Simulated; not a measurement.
Entries from a set of simulations; values are calculated unless marked as measured.

```yaml
crystal:
  lattice:
    - [4.071, 0.0, 0.0]
    - [-2.0355, 3.525589419, 0.0]
    - [0.0, 0.0, 4.65]
  atoms:
    - { symbol: Ge, position: [0.0, 0.0, 0.4328] }
    - { symbol: Cr, position: [0.333333333, 0.666666667, 0.5732], spin: 3.0 }
    - { symbol: Ca, position: [0.666666667, 0.333333333, 0.0004] }
    - { symbol: H, position: [0.333333333, 0.666666667, 0.9225] }
magnetization:
  spin_polarized: true
kpoints:
  mp_grid: { grid: [8, 8, 6] }
scf:
  occupations: { method: fermi_dirac, width: 0.05 }
hamiltonian:
  xc: pbesol
  pseudopotentials: { kind: paw, paw: { folder: soft_1 }, xc_functional: pbe }
relax:
  f_tol: 0.015
  max_steps: 70
  cell: {}
output:
  forces: true
  stress: true
# title: CaCrGeH, from a guessed structure to a relaxed one
# method: DFT, PBEsol, plane-wave PAW, files of the set soft_1, scalar-relativistic, ferromagnetic start, cell and ions relaxed at zero pressure; PAW set soft_1
# program: unnamed code
# settings: cutoff 420 eV, 8×8×6 k-mesh, Fermi-Dirac occupations, smearing width 0.05 eV, collinear spin, PAW set soft 1, starting moments 0 3 0 0 μB
# cost: 1 run, 49 s in all on 4 threads of Arm Neoverse V2, shared host (the runs of this entry)
# notes: The run is spin-polarised, with a total moment of 3.09 μB a cell (absolute 3.81).
# space group, relaxed: P-6m2
# conventional cell: a = 4.314, b = 4.314, c = 3.898 Å; α = 90.0°, β = 90.0°, γ = 120.0°
# volume per atom: 15.70 Å³ (guess 16.68)
# total moment: 3.09 μB in the cell of 4 atoms
```

[Logs are printed without paths, hosts, clocks, repeated set-up lines and the standing remarks that a program may print on its own settings, such as how far it seeks lower states.]

[Hosts, paths, dates, database ids (printed as entryN), source tags and the programs' standing remarks are cut or masked in the printed files.]
